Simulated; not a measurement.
## The W2NCl2 MXene monolayer under a gate

How does the W2NCl2 MXene monolayer take up charge from its gate?

Main program and level: unnamed code; plane-wave DFT, PBE-D3(BJ), built-in PAW.

Report form: the programs' logs are mostly left out.

### 1. The starting structure

The cell holds 5 atoms: 2 Cl, 2 W and 1 N. Cell: a = 3.054 Å, b = 3.054 Å, c = 42.792 Å, α = 90.0°, β = 90.0°, γ = 120.0°. Vacuum lies along c.

### 2. Relaxing the slab

The starting cell is a guess, so the in-plane lattice and the atoms are relaxed first, with the slab cut off from its images along the normal.

File input.yaml:

```yaml
crystal:
  lattice:
    - [3.053908, 0.0, 0.0]
    - [-1.526954, 2.6447619088, 0.0]
    - [0.0, 0.0, 42.7923365952]
  atoms:
    - { symbol: Cl, position: [0.3333333333, 0.6666666667, 0.4311519648] }
    - { symbol: W, position: [0.6666666667, 0.3333333333, 0.471840969], spin: 1.0 }
    - { symbol: "N", position: [0.0, 0.0, 0.5] }
    - { symbol: W, position: [0.3333333333, 0.6666666667, 0.528159031], spin: 1.0 }
    - { symbol: Cl, position: [0.6666666667, 0.3333333333, 0.5688480352] }
  periodic: [true, true, false]
magnetization:
  spin_polarized: true
kpoints:
  mp_grid: { grid: [12, 12, 1] }
hamiltonian:
  xc: pbe
  dispersion: d3bj
scf:
  occupations: { method: fermi_dirac, width: 0.05 }
  convergence: { dr2_threshold: 1.0e-09 }
relax:
  f_tol: 0.004
  max_steps: 90
  cell: {}
output:
  write_potential: true
  write_density: true
  volumetric_format: npy
```

On the command line:

```
> dft run input.yaml --threads 4 --pin off --max-ram 12288MiB --backend cpu --events-out ev --progress --plain --runs-dir out
```

It took 75 s on 4 threads of Arm Neoverse V1, shared host; peak memory 0.88 GiB.

Relaxation path:

| step | energy less that of the first step (eV) | largest force component (eV/Å) | volume (Å³) |
| --- | --- | --- | --- |
| 1 | 0.0000 | 1.1698 | 345.63 |
| 2 | -0.4766 | 0.6025 | 337.33 |
| 3 | -0.6915 | 0.1770 | 311.59 |
| 4 | -0.7026 | 0.1516 | 318.96 |
| 5 | -0.7061 | 0.1262 | 316.63 |
| 6 | -0.7068 | 0.0020 | 316.73 |
| 7* | -0.7028 | 0.0022 | 316.73 |
| 8 | -0.7028 | 0.0009 | 316.57 |
| 9* | -0.7028 | 0.0009 | 316.57 |

Relaxation steps marked * repeat the geometry before them on a plane-wave basis chosen anew for their cell, so energy and pressure can jump there.

Forces are held to the 12 operations that the run works with; a distortion that breaks them can't arise in this run.

| cell as run | before | after | change |
| --- | --- | --- | --- |
| a (Å) | 3.054 | 2.923 | -4.3 % |
| b (Å) | 3.054 | 2.923 | -4.3 % |

The atoms that moved most (Å, along periodic axes as changes of fractional coordinates times the final cell, across vacuum about the mean position):

| atom | dx | dy | dz | length |
| --- | --- | --- | --- | --- |
| Cl1 | 0.000 | 0.000 | -0.354 | 0.354 |
| Cl5 | 0.000 | 0.000 | 0.354 | 0.354 |
| W2 | 0.000 | 0.000 | -0.225 | 0.225 |
| W4 | 0.000 | 0.000 | 0.225 | 0.225 |

Final coordinates:

```xyz
5
Lattice="2.9227 0.0000 0.0000 -1.4614 2.5312 0.0000 0.0000 0.0000 42.7923" Properties=species:S:1:pos:R:3
Cl    0.0000    1.6874   18.0962
W     1.4614    0.8437   19.9658
N     0.0000    0.0000   21.3962
W     0.0000    1.6874   22.8266
Cl    1.4614    0.8437   24.6961
```

This step gave:

| Quantity | Value |
| --- | --- |
| energy at zero smearing | -23314.2530 eV |

The lattice constant a goes from 3.054 to 2.923 Å.

### 3. Gated layer, added electrons 0, start network

The slab is cut off from its images along the normal. A charged sheet stands for each gate, the layer takes the opposite charge, and a barrier ahead of the sheet keeps electrons from leaking to it. The uncharged case sets the zero; a dense mesh is needed because few carriers fill a small part of the zone.

The cell differs from the one that the last finished run ended in (c 42.792 → 42.500 Å).

File input.yaml:

```yaml
crystal:
  lattice:
    - [2.9227378045, 0.0, 0.0]
    - [-1.4613689023, 2.5311651873, 0.0]
    - [0.0, 0.0, 42.4998628783]
  atoms:
    - { symbol: Cl, position: [0.3333333333, 0.6666666667, 0.4223543039] }
    - { symbol: W, position: [0.6666666667, 0.3333333333, 0.4663436636] }
    - { symbol: "N", position: [0.0, 0.0, 0.5] }
    - { symbol: W, position: [0.3333333333, 0.6666666667, 0.5336563364] }
    - { symbol: Cl, position: [0.6666666667, 0.3333333333, 0.5776456961] }
  periodic: [true, true, false]
  symmetry: { detect: true }
kpoints:
  mp_grid: { grid: [54, 54, 1] }
  band_path:
    path: [[0, 0, 0], [0.5, 0, 0], [0.33333333, 0.33333333, 0], [0, 0, 0]]
    npoints: 16
hamiltonian:
  xc: pbe
  dispersion: d3bj
scf:
  occupations: { method: fermi_dirac, width: 0.02585 }
  convergence: { dr2_threshold: 1.0e-10 }
output:
  forces: true
  eigenvalues: true
  dos: { projected: true, e_range: [-3, 3], de: 0.01 }
  write_potential: true
  write_density: true
  volumetric_format: npy
  elf: true
external_charges:
  - { charge: 0, barrier: 10, axis: 3, height: 27.55, sigma: 0.25 }
```

Run time: 1.9 min. Hardware: 4 threads; peak memory 1.9 GiB; 7.5 min of CPU time.

Numbers from this step:

- energy at zero smearing: -23314.2662 eV
- potential beyond the upper barrier and gate, less the barrier, from the Fermi level: 3.815 eV

Running mean over a fixed 2.5 Å (it still follows the layers) of the planar mean; beyond a gate it holds the 10 eV model barrier. Electron's electrostatic potential energy less the Fermi level against z:

z (Å), electron's electrostatic potential energy less the Fermi level (eV) and a bar from the least value:
```
        4        3.9 ###################
        5        3.9 ###################
        6        3.9 ###################
        7        3.9 ###################
        8        3.9 ###################
        9        3.9 ###################
       10        3.9 ###################
       11        3.9 ###################
       12        3.9 ###################
       13        3.9 ###################
       14        3.9 ###################
       15        3.9 ###################
       16        3.2 ##################
       17       -2.2 #############
       18       -6.7 ########
       19      -13.3 
       20      -13.4 
       21      -12.3 ##
       22      -13.7 
       23      -13.1 #
       24      -10.6 ###
       25       -4.4 ##########
       26        1.0 ################
       27        6.5 ######################
       28       10.6 ##########################
       29       13.7 ##############################
       30       13.8 ##############################
       31       13.8 ##############################
       32       13.8 ##############################
       33       13.8 ##############################
       34       13.8 ##############################
       35       13.8 ##############################
       36       13.8 ##############################
       37       13.8 ##############################
       38       13.8 ##############################
```

The density of states has structure finer than the step of the table below, so its rows give means over 0.1 eV, whole bins alone (the curve runs from -3 to 1.99 eV). Peaks (eV: height): -0.79: 3.89, -0.53: 6.30, 0.95: 4.10, 1.26: 9.42, 1.33: 9.89, 1.38: 10.6, 1.89: 6.93.

Density of states against energy, zero at the Fermi level; means over each step:

| energy (eV) | density of states (states/eV a cell) |
| --- | --- |
| -2.9 | 1.20 |
| -2.8 | 1.07 |
| -2.7 | 0.963 |
| -2.6 | 0.906 |
| -2.5 | 0.902 |
| -2.4 | 1.37 |
| -2.3 | 1.90 |
| -2.2 | 2.64 |
| -2.1 | 2.48 |
| -2.0 | 2.79 |
| -1.9 | 2.12 |
| -1.8 | 1.82 |
| -1.7 | 1.62 |
| -1.6 | 1.57 |
| -1.5 | 1.72 |
| -1.4 | 1.85 |
| -1.3 | 1.41 |
| -1.2 | 1.34 |
| -1.1 | 1.75 |
| -1.0 | 2.18 |
| -0.9 | 3.08 |
| -0.8 | 2.51 |
| -0.7 | 1.61 |
| -0.6 | 2.73 |
| -0.5 | 3.86 |
| -0.4 | 2.42 |
| -0.3 | 2.62 |
| -0.2 | 2.80 |
| -0.1 | 2.17 |
| 0.0 | 1.98 |
| 0.1 | 1.96 |
| 0.2 | 1.90 |
| 0.3 | 1.85 |
| 0.4 | 1.77 |
| 0.5 | 1.74 |
| 0.6 | 1.71 |
| 0.7 | 1.75 |
| 0.8 | 2.87 |
| 0.9 | 3.56 |
| 1.0 | 2.89 |
| 1.1 | 2.59 |
| 1.2 | 3.43 |
| 1.3 | 7.73 |
| 1.4 | 6.40 |
| 1.5 | 2.58 |
| 1.6 | 2.30 |
| 1.7 | 2.53 |
| 1.8 | 3.30 |
| 1.9 | 5.29 |

Projected DOS per atom over height of the atomic layer and energy from the Fermi level. Layers: Cl W N W Cl from below.

Ten even steps from '0' (0.03 states/eV) to '9' (2.14 states/eV), each cell a mean:
```
17171
04040
19091
18081
05050
04040
03030
03030
03030
04040
04040
04140
04140
03030
02020
02020
02020
04140
04140
01010
00000
01010
```
Columns: height of the atomic layer (Å) from 17.9 to 24.5 (not evenly spaced); rows upwards: energy from the Fermi level (eV) from -2.98 to 1.97.

The electronic bands at the labelled points (eV, zero at the Fermi level):

| point | band 21 | band 22 | band 23 | band 24 | band 25 | band 26 | band 27 | band 28 |
| --- | --- | --- | --- | --- | --- | --- | --- | --- |
| Γ | -2.45 | -1.17 | -1.17 | -1.13 | -0.09 | -0.09 | 0.76 | 0.76 |
| halfway | -3.43 | -2.06 | -0.90 | -0.44 | 0.30 | 0.94 | 1.29 | 1.90 |
| M | -3.73 | -2.41 | 0.96 | 1.33 | 1.95 | 2.59 | 2.78 | 3.12 |
| halfway | -3.03 | -1.60 | 0.62 | 0.63 | 1.45 | 1.78 | 2.41 | 2.63 |
| K | -1.34 | -0.73 | -0.47 | -0.47 | 1.33 | 1.33 | 2.30 | 2.82 |
| halfway | -2.50 | -2.37 | -1.36 | -0.53 | 1.22 | 1.35 | 1.40 | 2.12 |
| Γ | -2.45 | -1.17 | -1.17 | -1.13 | -0.09 | -0.09 | 0.76 | 0.76 |

Force by atom:

| atom | x (eV/Å) | y (eV/Å) | z (eV/Å) | size |
| --- | --- | --- | --- | --- |
| Cl1 | 0.000 | 0.000 | 0.030 | 0.030 |
| W2 | 0.000 | 0.000 | -0.108 | 0.108 |
| N3 | 0.000 | 0.000 | 0.000 | 0.000 |
| W4 | 0.000 | 0.000 | 0.103 | 0.103 |
| Cl5 | 0.000 | 0.000 | -0.038 | 0.038 |

Valence density in the ca plane at fractional y = 0.333, with atoms of W and Cl within 0.2 Å of it. It is the smooth field of the valence electrons, not physical close to the nuclei.

Ten steps, logarithmic in the rise over the least value, from '0' (0.0 e/Å³) to '9' (5.0 e/Å³), each cell a mean:
```
00000000000000001234444688754434444467764210
00000000000000000122335899964333444577776310
00000000000000000112336999974333344576476410
00000000000000000123335899964333444577775310
00000000000000001234444678754444554456664210
00000000000000001345554455445555665444432100
00000000000000001356654444445555675433321100
00000000000000001245554455445555665444442100
```
Columns run along c (16.0 Å, from fractional 0.26 to 0.63 of the cell), rows up along a (2.9 Å). Atoms in or near the plane, at fractional coordinates: W at (0.47, 0.67), Cl at (0.58, 0.67).

ELF in the ca plane at fractional y = 0.333, with atoms of W and Cl within 0.2 Å of it. It is the smooth field of the valence electrons, not physical close to the nuclei.

Values, 5 rows by 16 columns, each cell a mean:
```
0.00 0.00 0.00 0.00 0.00 0.02 0.21 0.36 0.38 0.53 0.23 0.25 0.30 0.78 0.84 0.34
0.00 0.00 0.00 0.00 0.00 0.00 0.02 0.11 0.51 0.44 0.17 0.28 0.40 0.56 0.78 0.46
0.00 0.00 0.00 0.00 0.00 0.02 0.21 0.36 0.38 0.53 0.23 0.25 0.30 0.78 0.84 0.34
0.00 0.00 0.00 0.00 0.00 0.10 0.64 0.76 0.30 0.27 0.57 0.27 0.30 0.37 0.34 0.06
0.00 0.00 0.00 0.00 0.00 0.10 0.64 0.76 0.30 0.27 0.57 0.27 0.30 0.37 0.34 0.06
```
Columns run along c (16.0 Å, from fractional 0.26 to 0.63 of the cell), rows up along a (2.9 Å). Atoms in or near the plane, at fractional coordinates: W at (0.47, 0.67), Cl at (0.58, 0.67).

Electrostatic potential energy in the ca plane at fractional y = 0.333, with atoms of W and Cl within 0.2 Å of it. With pseudopotentials it is smooth inside the atoms' cores, unlike the true potential.

Values in eV, 5 rows by 16 columns, each cell a mean:
```
  0   0   0   0   0   0  -2  -5 -30 -43  -8  -7  -9 -29 -21  -1
  0   0   0   0   0   0  -1  -4 -42 -55 -11  -4  -6 -47 -37  -1
  0   0   0   0   0   0  -2  -5 -30 -43  -8  -7  -9 -29 -21  -1
  0   0   0   0   0   0  -4 -11  -9 -11  -6 -18 -19  -6  -3   0
  0   0   0   0   0   0  -4 -11  -9 -11  -6 -18 -19  -6  -3   0
```
Columns run along c (16.0 Å, from fractional 0.26 to 0.63 of the cell; values clipped at the 3rd and 97th percentile), rows up along a (2.9 Å). Atoms in or near the plane, at fractional coordinates: W at (0.47, 0.67), Cl at (0.58, 0.67).

There is no gap.

### 4. Gated layer, added electrons 1×10¹³ per cm², start atoms

input.yaml, the sections that differ from step 3:

```yaml
total_charge: -0.007398
kpoints:
  mp_grid: { grid: [54, 54, 1] }
output:
  forces: true
  eigenvalues: true
  write_potential: true
  write_density: true
  volumetric_format: npy
external_charges:
  - { charge: 0, barrier: 10, axis: 3, height: 27.55, sigma: 0.25 }
  - { charge: 0.007398, axis: 3, height: 29.05, sigma: 0.42 }
# crystal, hamiltonian, scf: as in step 3
```

Elapsed: 1.9 min, on 4 threads; peak memory 1.9 GiB.

Numbers from this step:

```yaml
energy_at_zero_smearing: -23314.2922 eV
potential_beyond_the_upper_barrier_and_gate_less_the_barrier_from_the_fermi_level: 3.163 eV
```

Force by atom:

| atom | x (eV/Å) | y (eV/Å) | z (eV/Å) | size |
| --- | --- | --- | --- | --- |
| Cl1 | 0.000 | 0.000 | 0.029 | 0.029 |
| W2 | 0.000 | 0.000 | -0.109 | 0.109 |
| N3 | 0.000 | 0.000 | 0.012 | 0.012 |
| W4 | 0.000 | 0.000 | 0.067 | 0.067 |
| Cl5 | 0.000 | 0.000 | -0.012 | 0.012 |

Against the uncharged case this takes +0.65 V.

### 5. Gated layer, added electrons 2×10¹³ per cm², start atoms

input.yaml: that of step 4 with these lines changed.

```diff
@@ -13,3 +13,3 @@
   symmetry: { detect: true }
-total_charge: -0.007398
+total_charge: -0.014796
 kpoints:
@@ -30,2 +30,2 @@
   - { charge: 0, barrier: 10, axis: 3, height: 27.55, sigma: 0.25 }
-  - { charge: 0.007398, axis: 3, height: 29.05, sigma: 0.42 }
+  - { charge: 0.014796, axis: 3, height: 29.05, sigma: 0.42 }
```

Elapsed: 2 min, on 4 threads; peak memory 1.9 GiB; 7.9 min of CPU time.

Against the uncharged case this takes +1.30 V.

### 6. Gated layer, added electrons 4×10¹³ per cm², start atoms

input.yaml: that of step 5 with these lines changed.

```diff
@@ -13,3 +13,3 @@
   symmetry: { detect: true }
-total_charge: -0.014796
+total_charge: -0.029592
 kpoints:
@@ -30,2 +30,2 @@
   - { charge: 0, barrier: 10, axis: 3, height: 27.55, sigma: 0.25 }
-  - { charge: 0.014796, axis: 3, height: 29.05, sigma: 0.42 }
+  - { charge: 0.029592, axis: 3, height: 29.05, sigma: 0.42 }
```

Elapsed: 2 min, on 4 threads; peak memory 1.9 GiB; 7.9 min of CPU time.

Against the uncharged case this takes +2.59 V.

### 7. Gated layer, added electrons 7×10¹³ per cm², start atoms

input.yaml: that of step 6 with these lines changed.

```diff
@@ -13,3 +13,3 @@
   symmetry: { detect: true }
-total_charge: -0.029592
+total_charge: -0.051786
 kpoints:
@@ -30,2 +30,2 @@
   - { charge: 0, barrier: 10, axis: 3, height: 27.55, sigma: 0.25 }
-  - { charge: 0.029592, axis: 3, height: 29.05, sigma: 0.42 }
+  - { charge: 0.051786, axis: 3, height: 29.05, sigma: 0.42 }
```

Run time: 2.2 min. Hardware: 4 threads; peak memory 1.9 GiB; 8.8 min of CPU time.

Against the uncharged case this takes +4.49 V.

### 8. Gated layer, added electrons 11×10¹³ per cm², start atoms

input.yaml: that of step 7 with these lines changed.

```diff
@@ -13,3 +13,3 @@
   symmetry: { detect: true }
-total_charge: -0.051786
+total_charge: -0.081377
 kpoints:
@@ -30,2 +30,2 @@
   - { charge: 0, barrier: 10, axis: 3, height: 27.55, sigma: 0.25 }
-  - { charge: 0.051786, axis: 3, height: 29.05, sigma: 0.42 }
+  - { charge: 0.081377, axis: 3, height: 29.05, sigma: 0.42 }
```

Wall time 2 min (4 threads); peak memory 1.9 GiB.

Against the uncharged case this takes +6.97 V.

### 9. Gated layer, added electrons -2×10¹³ per cm²

input.yaml, the sections that differ from step 8:

```yaml
total_charge: 0.014796
kpoints:
  mp_grid: { grid: [54, 54, 1] }
  band_path:
    path: [[0, 0, 0], [0.5, 0, 0], [0.33333333, 0.33333333, 0], [0, 0, 0]]
    npoints: 16
output:
  forces: true
  eigenvalues: true
  dos: { projected: true, e_range: [-3, 3], de: 0.01 }
  write_potential: true
  write_density: true
  volumetric_format: npy
  elf: true
external_charges:
  - { charge: 0, barrier: 10, axis: 3, height: 27.55, sigma: 0.25 }
  - { charge: -0.014796, axis: 3, height: 29.05, sigma: 0.42 }
# crystal, hamiltonian, scf: as in step 8
```

Wall time 2.1 min (4 threads); peak memory 1.9 GiB; 8.4 min of CPU time.

[end of part 1 of 2]

[Logs are printed without paths, hosts, clocks, repeated set-up lines and the standing remarks that a program may print on its own settings, such as how far it seeks lower states.]

[Hosts, paths, dates, database ids (printed as entryN), source tags and the programs' standing remarks are cut or masked in the printed files.]

[Maps of the electrostatic potential energy from the program leave out the sawtooth potential of an applied field or a dipole correction, so their vacuum need not be flat; planar profiles and work functions include it.]

[The density of states shown here was stored with 400 of the rows of the run's finer table, so its peaks can read low, often by over a quarter, or be missed, and its means over a window can be off by a tenth or more.]
